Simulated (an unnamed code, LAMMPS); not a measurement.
**Liquid Cu54Zr46 (at. %) at 2000 K (147 atoms): cost and accuracy of settings**

Aim: see how far forces, energy and pressure of liquid Cu54Zr46 (at. %) at 2000 K (147 atoms) move when the settings change, and what each change costs. A setting counts as converged where the r.m.s. difference of forces stays under 1 % of the r.m.s. force.

Method: Kohn-Sham DFT, PBE, PAW (set soft_2), plane waves, in the unnamed code.

## (1) The starting structure

The cell holds 147 atoms: 80 Cu and 67 Zr. Its edges and angles: a = 14.065 Å, b = 14.065 Å, c = 14.065 Å, α = 90.0°, β = 90.0°, γ = 90.0°. 147 atoms (80 Cu, 67 Zr) placed at random at 6.7 g/cm³, melted at 2200 K for 10 ps at fixed volume with the Finnis-Sinclair Cu-Zr potential (Mendelev, file CuZr_mm.eam.fs of the LAMMPS distribution). Snapshot at the end of a hold of 10 ps at 2000 K and zero pressure.

Before any run, some limits are plain. The network of bonds at the start is that of the classical potential that made the cell, and needn't be the one that DFT or experiment would give. Sampling is at Γ alone, for a cell whose shortest periodic width is 14 Å.

## (2) Making the structure

A classical potential supplies the starting structure, since it reaches far longer times than DFT.

This step: classical MD, Finnis-Sinclair Cu-Zr potential (Mendelev, file CuZr_mm.eam.fs of the LAMMPS distribution) (LAMMPS 22 Jul 2025 - Update 4).

in.lmp reads:

```
# melt-quench of Cu80Zr67
units metal
atom_style atomic
boundary p p p
region box block 0 14.0507 0 14.0507 0 14.0507
create_box 2 box
mass 1 63.5460   # Cu
mass 2 91.2240   # Zr
create_atoms 1 random 80 606883 NULL overlap 1.92 maxtry 2000
create_atoms 2 random 67 606890 NULL overlap 1.92 maxtry 2000
pair_style eam/fs
pair_coeff * * CuZr_mm.eam.fs Cu Zr
neigh_modify delay 0 every 1 check yes
thermo_style custom step time temp pe press density
thermo_modify norm yes
timestep 0.002
thermo 100
min_style cg
minimize 1e-4 1e-4 200 2000
reset_timestep 0
velocity all create 2200 606884 mom yes dist gaussian
fix lim all nve/limit 0.05
fix lan all langevin 2200 2200 0.2 606885 zero yes
thermo 500
run 1000 post no
unfix lim
unfix lan
thermo 833
fix md all nvt temp 2200 2200 0.2
run 5000 post no
unfix md
thermo 833
fix md all npt temp 2200 2000 0.2 iso 0 0 2
run 2500 post no
unfix md
compute msd all msd com yes
thermo 1250
fix md all npt temp 2000 2000 0.2 iso 0 0 2
run 5000 post no
print "== T2000: mean square displacement over the hold $(c_msd[4]:%.2f) A^2"
unfix md
uncompute msd
write_dump all custom T2000.dump id type xs ys zs modify sort id
```

Launch:

```sh
$ lmp -in in.lmp -log none -nocite
```

Numbers of over 12 decimals in the logs are rounded to 6 here.

Output:

```text
LAMMPS (22 Jul 2025 - Update 4)
Created orthogonal box = (0 0 0) to (14.0507 14.0507 14.0507)
Created 80 atoms
Created 67 atoms
   Step          Time           Temp          PotEng         Press         Density
         0   0              0             -2.459077       392094.23      6.7020238
        75   0.15           0             -4.6072757     -66686.065      6.7020238
Minimization stats:
  Stopping criterion = energy tolerance
  Energy initial, next-to-last, final =
     -2.45907703557169  -4.60692987221289  -4.60727570266093
  Force two-norm initial, final = 131.41331 0.66746103
  Iterations, force evaluations = 75 82
   Step          Time           Temp          PotEng         Press         Density
         0   0              2200          -4.6072757     -50699.124      6.7020238
       500   1              2177.804      -4.3097343     -4101.5163      6.7020238
      1000   2              2379.7675     -4.2691495      6705.0219      6.7020238
   Step          Time           Temp          PotEng         Press         Density
      1000   2              2379.7675     -4.2691495      6705.0219      6.7020238
      1666   3.332          2348.2208     -4.3109854     -7878.6107      6.7020238
      2499   4.998          2084.8619     -4.2796886      7699.8581      6.7020238
      3332   6.664          2383.483      -4.3036812     -6364.6944      6.7020238
      4165   8.33           2209.7562     -4.2554766      5137.8217      6.7020238
      4998   9.996          2076.2422     -4.2857019     -368.48149      6.7020238
      5831   11.662         2205.5656     -4.2521373      18663.665      6.7020238
[... 1 line left out ...]
   Step          Time           Temp          PotEng         Press         Density
[... 5 lines left out ...]
   Step          Time           Temp          PotEng         Press         Density
[... 2 lines left out ...]
     10000   20             1875.7467     -4.3359775     -1134.6851      6.7626632
     11250   22.5           1819.5619     -4.3620162     -4030.6666      6.778626
     12500   25             2109.9384     -4.3297556     -11021.375      6.6520053
     13500   27             1937.9173     -4.2754889     -201.86297      6.6810294
== T2000: mean square displacement over the hold 24.24 A^2
```

## (3) Plane-wave single point

The first run fixes the reference, at a cutoff of 420 eV.

input.yaml reads:

```yaml
crystal:
  lattice:
    - [14.0654, 0.0, 0.0]
    - [0.0, 14.0654, 0.0]
    - [0.0, 0.0, 14.0654]
  atoms:
    - { symbol: Cu, position: [0.71535, 0.48375, 0.25377] }
    - { symbol: Cu, position: [0.71373, 0.29688, 0.19717] }
    - { symbol: Cu, position: [0.24062, 0.56781, 0.20439] }
    - { symbol: Cu, position: [0.75848, 0.26872, 0.96671] }
    - { symbol: Cu, position: [0.33013, 0.08555, 0.83502] }
    - { symbol: Cu, position: [0.85765, 0.31256, 0.74208] }
    - { symbol: Cu, position: [0.12273, 0.46341, 0.39521] }
    - { symbol: Cu, position: [0.60555, 0.61852, 0.34781] }
    - { symbol: Cu, position: [0.81513, 0.53278, 0.15173] }
    - { symbol: Cu, position: [0.56264, 0.39045, 0.18858] }
    - { symbol: Cu, position: [0.04556, 0.67493, 0.58013] }
    - { symbol: Cu, position: [0.45214, 0.7941, 0.13824] }
    - { symbol: Cu, position: [0.39027, 0.89166, 0.26984] }
    - { symbol: Cu, position: [0.06899, 0.09329, 0.35575] }
    - { symbol: Cu, position: [0.31101, 0.85114, 0.66641] }
    - { symbol: Cu, position: [0.63654, 0.02973, 0.35258] }
    - { symbol: Cu, position: [0.9002, 0.29672, 0.48479] }
    - { symbol: Cu, position: [0.28354, 0.71801, 0.32268] }
    - { symbol: Cu, position: [0.90406, 0.72253, 0.68029] }
    - { symbol: Cu, position: [0.98894, 0.12886, 0.72579] }
    - { symbol: Cu, position: [0.61216, 0.00359, 0.68366] }
    - { symbol: Cu, position: [0.0852, 0.66533, 0.17727] }
    - { symbol: Cu, position: [0.56937, 0.11708, 0.21269] }
    - { symbol: Cu, position: [0.92306, 0.77575, 0.46695] }
    - { symbol: Cu, position: [0.15976, 0.45713, 0.07363] }
    - { symbol: Cu, position: [0.79466, 0.2669, 0.37292] }
    - { symbol: Cu, position: [0.89095, 0.22018, 0.61224] }
    - { symbol: Cu, position: [0.93748, 0.03424, 0.30271] }
    - { symbol: Cu, position: [0.24794, 0.18142, 0.61594] }
    - { symbol: Cu, position: [0.36005, 0.65061, 0.80951] }
    - { symbol: Cu, position: [0.59364, 0.22328, 0.64615] }
    - { symbol: Cu, position: [0.7354, 0.50943, 0.63951] }
    [... 109 atom lines left out ...]
    - { symbol: Zr, position: [0.28538, 0.26838, 0.79144] }
    - { symbol: Zr, position: [0.36722, 0.16869, 0.99967] }
    - { symbol: Zr, position: [0.23376, 0.81129, 0.16681] }
    - { symbol: Zr, position: [0.58152, 0.87497, 0.29655] }
    - { symbol: Zr, position: [0.59812, 0.23087, 0.32366] }
    - { symbol: Zr, position: [0.93525, 0.38856, 0.0877] }
kpoints:
  mp_grid: { grid: [1, 1, 1] }
hamiltonian:
  xc: pbe
scf:
  occupations: { method: cold, width: 0.15 }
output:
  forces: true
  stress: true
  populations: intrinsic
  dos:
    method: { smearing: { sigma: 0.1 } }
    de: 0.1
    projected: { site_lists: { Cu: [Cu], Zr: [Zr] } }
  eigenvalues: true
  write_density: true
  write_potential: true
  volumetric_format: npy
  elf: true
```

Launch:

```sh
$ dft run input.yaml --threads 8 --pin off --max-ram 15872MiB --backend cpu --events-out ev --progress --plain --runs-dir out
```

Output:

```text
Engine: dft, x86_64-unknown-linux-gnu
Pseudopotentials: kind: paw
Pseudopotential: Cu, paw, valence charge 19, recommended cutoff 420 eV (normal), Cu.paw
Pseudopotential: Zr, paw, valence charge 12, recommended cutoff 420 eV (normal), Zr.paw
[... 5 lines on functional and potentials left out ...]
Crystal: 147 atoms, lattice volume = 2782.635 Å³
Basis set: ecut = 420 eV, 54435 PW (Γ), exchange–correlation on 192×192×192 points (8 copies of the dense FFT grid, shifted against one another)
Bands: 1395, of which v1, the nominal top of the filled ones, is band 1162 counted from 1 (1161 counted from 0)
Symmetry: 1 space group operations
Space group: P1 (ITA 1), of the structure as read, at distance tolerance 1.4e-4 Å
k-points: 1
[... 5 lines on functional and potentials left out ...]
Initial density: superposition of atomic densities (neutral atoms: chi_scale 0, normalization atom), corrected by the library's trained network
Initial wavefunctions: pseudopotential atomic-orbital guess
Functional: x = pbe(κ = 0.804, μ = 0.219515), c = pbe(β = 0.066725)
SCF iter   1: F=—  HF=-810275.582077 eV  |F-HF|=—  |Δ(HF+E_count)|=         —  Δρ=6.72e-3  dr2=6.85e0  ethr=1.77e-3  ⟨swp⟩=5.0  Hψ=4330  notcnv=0
preconditioner: auto → Kerker (q_TF=auto, 2.648 Å⁻¹)  [metal: Δε(μ)=0.035 eV  Ē_g=11.035 eV  σ=0.150 eV  W_gap=0.16  n_scr=894 (ndim 8)  ℏωp=27.7 eV  f_vac=0.001  D(μ)=149.78/eV (n_scr^D=1364)]
SCF iter   2: F=—  HF=-810275.368389 eV  |F-HF|=—  |Δ(HF+E_count)|=   2.14e-1  S|Δr|=    0.00e0  Δρ=3.41e-3  dr2=2.01e0  ethr=2.95e-4  ⟨swp⟩=1.0  Hψ=1605  notcnv=0
SCF iter   3: F=—  HF=-810275.284161 eV  |F-HF|=—  |Δ(HF+E_count)|=   8.42e-2  S|Δr|=    0.00e0  Δρ=2.38e-3  dr2=1.97e-1  ethr=8.64e-5  ⟨swp⟩=2.0  Hψ=1283  notcnv=0
SCF iter   4: F=—  HF=-810275.261241 eV  |F-HF|=—  |Δ(HF+E_count)|=   2.29e-2  S|Δr|=    0.00e0  Δρ=6.40e-4  dr2=2.22e-2  ethr=8.48e-6  ⟨swp⟩=2.0  Hψ=2210  notcnv=0
SCF iter   5: F=—  HF=-810275.258736 eV  |F-HF|=—  |Δ(HF+E_count)|=   2.50e-3  S|Δr|=    0.00e0  Δρ=1.63e-4  dr2=1.60e-3  ethr=9.54e-7  ⟨swp⟩=2.0  Hψ=1794  notcnv=0
SCF iter   6: F=—  HF=-810275.258669 eV  |F-HF|=—  |Δ(HF+E_count)|=   6.66e-5  S|Δr|=    0.00e0  Δρ=1.56e-4  dr2=5.56e-4  ethr=6.87e-8  ⟨swp⟩=2.0  Hψ=2379  notcnv=0
SCF iter   7: F=—  HF=-810275.258622 eV  |F-HF|=—  |Δ(HF+E_count)|=   4.79e-5  S|Δr|=    0.00e0  Δρ=6.16e-5  dr2=1.15e-4  ethr=2.39e-8  ⟨swp⟩=2.0  Hψ=2379  notcnv=0
SCF iter   8: F=—  HF=-810275.266718 eV  |F-HF|=—  |Δ(HF+E_count)|=   8.10e-3  S|Δr|=    0.00e0  Δρ=1.67e-5  dr2=1.98e-5  ethr=4.96e-9  ⟨swp⟩=2.0  Hψ=2445  notcnv=0
SCF iter   9: F=—  HF=-810275.266626 eV  |F-HF|=—  |Δ(HF+E_count)|=   9.19e-5  S|Δr|=    0.00e0  Δρ=1.26e-5  dr2=4.65e-6  ethr=8.53e-10  ⟨swp⟩=2.0  Hψ=2380  notcnv=0
SCF iter  10: F=—  HF=-810275.266626 eV  |F-HF|=—  |Δ(HF+E_count)|=   5.80e-7  S|Δr|=    0.00e0  Δρ=6.22e-6  dr2=1.31e-6  ethr=2.00e-10  ⟨swp⟩=2.0  Hψ=2380  notcnv=0
SCF iter  11: F=—  HF=-810275.266626 eV  |F-HF|=—  |Δ(HF+E_count)|=   1.35e-7  S|Δr|=    0.00e0  Δρ=2.28e-6  dr2=2.53e-7  ethr=5.64e-11  ⟨swp⟩=2.0  Hψ=2377  notcnv=0
SCF iter  12: F=—  HF=-810275.266626 eV  |F-HF|=—  |Δ(HF+E_count)|=   2.31e-8  S|Δr|=    0.00e0  Δρ=2.25e-6  dr2=1.29e-7  ethr=4.30e-12  ⟨swp⟩=12.0  Hψ=8813  notcnv=0
SCF iter  13: F=-810275.266626 eV  HF=-810275.266626 eV  |F-HF|=1.01e-8  |Δ(HF+E_count)|=   1.55e-8  S|Δr|=    0.00e0  Δρ=4.83e-7  dr2=1.73e-8  ethr=4.30e-12  ⟨swp⟩=6.0  Hψ=6979  notcnv=0
SCF 1 converged in 13 iterations: F = -810275.266626 eV  dr2 = 1.73e-8
  greatest PAW one-centre occupation: 1.000 electrons in one spin orbital (limit 2), on the Cu atom at site 51 (counted from 0), in its partial waves of l = 0
SCF converged after 13 iterations
Stability not checked: this state was not tested for a lower state beside it, because cold or Methfessel-Paxton smearing, or corrected tetrahedra, fill the levels in a way that the test cannot read (fill_not_monotonic; see scf.lower_state_search)
Free energy (F): -810275.266626 eV
Harris-Foulkes:  -810275.266626 eV  (|F-HF|=1.01e-8)
Internal energy: -810275.224518 eV  (E = F + TS)
E sigma→0 (E₀):  -810275.252590 eV
Entropy (-TS):   -0.042107 eV (-0.286 meV/atom)
Fermi energy:    13.207394 eV
Step filling:    the computed levels leave a gap of 0.0276 eV = 0.2 smearing widths at the electron count; against every level under it full and every level over it empty, smearing changes F+E_penalty+E_count by +35.107 meV and its σ→0 estimate by +49.143 meV
--- Per-component energies (eV) ---
  E_band       = -41959.949420
  E_kinetic    = 46237.319477
  E_local      = -500637.216633  (includes V_loc(G=0)·N_el)
  E_nonlocal   = 36327.791134
  E_hartree    = 219630.137437
  E_xc         = -17957.274328
  E_vxc        = -21984.651890  (∫ρ·V_xc dr)
  E_paw        = -330747.592511  (= ΣΔE_a)
  E_vpaw       = -41163.516521  (= ΣTr[D̂ρ^β])
  E_aug_tail   = 0.024341  (compensation charges beyond the density's cutoff)
  E_ewald      = -263128.413435
  E_smearing   = -0.042107  (= −TS)
  E_closure    = 0.000000  (closes the sum)
  Σ components = -810275.266626   (vs F -810275.266626, Δ=0.00e0)
--- Forces (eV/Å), atoms counted from 1 ---
  atom   1  Cu    -2.48353583    -0.37703277     1.52010778
  atom   2  Cu     0.91214922     1.08482412    -0.46421810
  atom   3  Cu    -2.10132018    -0.02223500     1.49470783
  atom   4  Cu     1.08680040     2.36457323    -0.10534381
  atom   5  Cu    -0.14049863     0.92062522    -2.36797354
  atom   6  Cu    -3.13995004    -0.10844875     0.83103330
  atom   7  Cu     6.34645764     0.42616587    -3.00816533
  atom   8  Cu    -0.93447317    -2.00562974     2.20475615
  atom   9  Cu    -0.41379023    -0.30923455    -0.06301365
  atom  10  Cu    -0.62514118     0.31963263     0.58125069
  atom  11  Cu     0.51378727     2.44156412    -0.19254627
  atom  12  Cu     0.14930807    -0.49255750     1.06635113
  atom  13  Cu    -0.86767362    -0.55396005     1.22042032
  atom  14  Cu     0.24868109    -0.31011441     2.89703960
[...]
atom 146  Zr     0.54596829     1.78505207     1.57572070
  atom 147  Zr     0.17575690    -0.25634705    -0.59842639
  max |Σ_I F_I| component: 1.80e-5 eV/Å
--- Stress (GPa, compression-positive) ---
        2.847834       0.962347      -0.682999
        0.962347      -0.679134      -0.664357
       -0.682999      -0.664357       0.764030
  P = ⅓ Tr σ = 0.9776 GPa (9.776 kbar)
--- Band table (eV) ---
  k-point 0: bands = ["-100.6939", "-100.5406", "-100.4352", "-100.3795", [... 1379 levels ...], "16.8372", "16.8518", "16.8697", "16.9036", "16.9101", "16.9353", "16.9654", "16.9807", "16.9896", "17.0070", "17.0448", "17.0645"]
--- intrinsic populations: 147 sites ---
  site symbol       q [e]
     0     Cu     18.8110
     1     Cu     18.7641
     2     Cu     18.8183
[...]
146     Zr     12.0772
  spilling = -0.000000 (of n_electrons = 2324.000000)
```

Run time: 1.8 min. Hardware: 8 threads of Intel Xeon at 2.60GHz (Ice Lake), shared host; peak memory 8 GiB.

In the SCF lines HF is the Harris–Foulkes energy and dr2 the Hartree energy of the density residual, in eV; the loop may stop once dr2 is under the threshold and the program's other checks hold. Hψ counts applications of the Hamiltonian.

Read from the output:

```
free energy                             : -810275.2666 eV
free energy per atom                    : -5512.0766 eV/atom
SCF cycles                              : 13
pressure                                : 0.9776 GPa
r.m.s. force component                  : 1.257 eV/Å
longest force                           : 7.104 eV/Å
Fermi energy                            : 13.21 eV
levels partly filled by over 2 per cent : 24
```

The r.m.s. force component of 1.3 eV/Å and the pressure of 0.98 GPa set the scale for the differences below.

## (4) RPW86 exchange with PBE correlation+rVV10

The model changes to rPW86 exchange with PBE correlation+rVV10: the semilocal functional is swapped along with the treatment of dispersion, so the differences belong to both.

This step: Kohn-Sham DFT, rPW86 exchange with PBE correlation+rVV10, PAW (set soft_2), plane waves (unnamed code).

input.yaml, the sections that differ from step 3:

```yaml
hamiltonian:
  xc: { exchange: rpw86, correlation: pbe }
  dispersion: rvv10
output:
  forces: true
  stress: true
  populations: true
  dos:
    method: { smearing: { sigma: 0.1 } }
    de: 0.1
    projected: { site_lists: { Cu: [Cu], Zr: [Zr] } }
  eigenvalues: true
# crystal, kpoints, scf: as in step 3
```

Output:

```text
[...]
Crystal: 147 atoms, lattice volume = 2782.635 Å³
Basis set: ecut = 420 eV, 54435 PW (Γ), exchange–correlation on 216×216×216 points (8 copies of the dense FFT grid, shifted against one another)
Bands: 1395, of which v1, the nominal top of the filled ones, is band 1162 counted from 1 (1161 counted from 0)
Symmetry: 1 space group operations
[...]
k-points: 1
[...]
rVV10 density: all electrons in the spheres
[...]
SCF iter   1: F=—  HF=-814718.347035 eV  |F-HF|=—  |Δ(HF+E_count)|=         —  Δρ=1.24e-2  dr2=1.08e1  ethr=1.77e-3  ⟨swp⟩=5.0  Hψ=4348  notcnv=0
[...]
SCF iter  12: F=—  HF=-814717.589221 eV  |F-HF|=—  |Δ(HF+E_count)|=   6.64e-9  S|Δr|=    0.00e0  Δρ=3.17e-6  dr2=2.71e-7  ethr=3.58e-11  ⟨swp⟩=2.0  Hψ=2395  notcnv=0
SCF iter  13: F=-814717.589221 eV  HF=-814717.589221 eV  |F-HF|=6.12e-8  |Δ(HF+E_count)|=   1.49e-8  S|Δr|=    0.00e0  Δρ=1.59e-6  dr2=7.28e-8  ethr=4.30e-12  ⟨swp⟩=9.0  Hψ=4961  notcnv=0
SCF 1 converged in 13 iterations: F = -814717.589221 eV  dr2 = 7.28e-8
[...]
SCF converged after 13 iterations
[...]
Free energy (F): -814717.589221 eV
[...]
Internal energy: -814717.543769 eV  (E = F + TS)
E sigma→0 (E₀):  -814717.574070 eV
Entropy (-TS):   -0.045452 eV (-0.309 meV/atom)
Fermi energy:    13.289075 eV
[...]
Σ components = -814717.589221   (vs F -814717.589221, Δ=0.00e0)
--- Forces (eV/Å), atoms counted from 1 ---
  atom   1  Cu    -2.55233648    -0.37808634     1.52338237
  atom   2  Cu     0.99677718     1.11021252    -0.54886614
  atom   3  Cu    -2.17150124     0.01961631     1.55296873
  atom   4  Cu     1.18779612     2.44748869    -0.05191745
[...]
atom 147  Zr     0.19678653    -0.32809049    -0.58682448
  max |Σ_I F_I| component: 6.32e-5 eV/Å
--- Stress (GPa, compression-positive) ---
        4.364001       0.989379      -0.683185
        0.989379       0.697955      -0.711057
       -0.683185      -0.711057       2.164003
  P = ⅓ Tr σ = 2.4087 GPa (24.087 kbar)
--- Band table (eV) ---
[...]
--- Löwdin populations: 147 sites ---
  site symbol       q [e]
     0     Cu     18.7376
     1     Cu     18.7027
     2     Cu     18.7519
[...]
146     Zr     11.8648
  spilling = 0.007670 (of n_electrons = 2324.000000)
```

It took 1.9 min on 8 threads; peak memory 8.8 GiB.

Keys that differ from the reference: hamiltonian.dispersion = "rvv10", hamiltonian.xc removed, hamiltonian.xc.correlation = "pbe" and hamiltonian.xc.exchange = "rpw86".

Forces differ from the reference by 76 meV/Å r.m.s., 6.1 % of their size; the pressure by +1.4 GPa.

(Part 1 of 2 ends here.)

[Logs are printed without paths, hosts, clocks, repeated set-up lines and the standing remarks that a program may print on its own settings, such as how far it seeks lower states.]

[Hosts, paths, dates, database ids (printed as entryN), source tags and the programs' standing remarks are cut or masked in the printed files.]
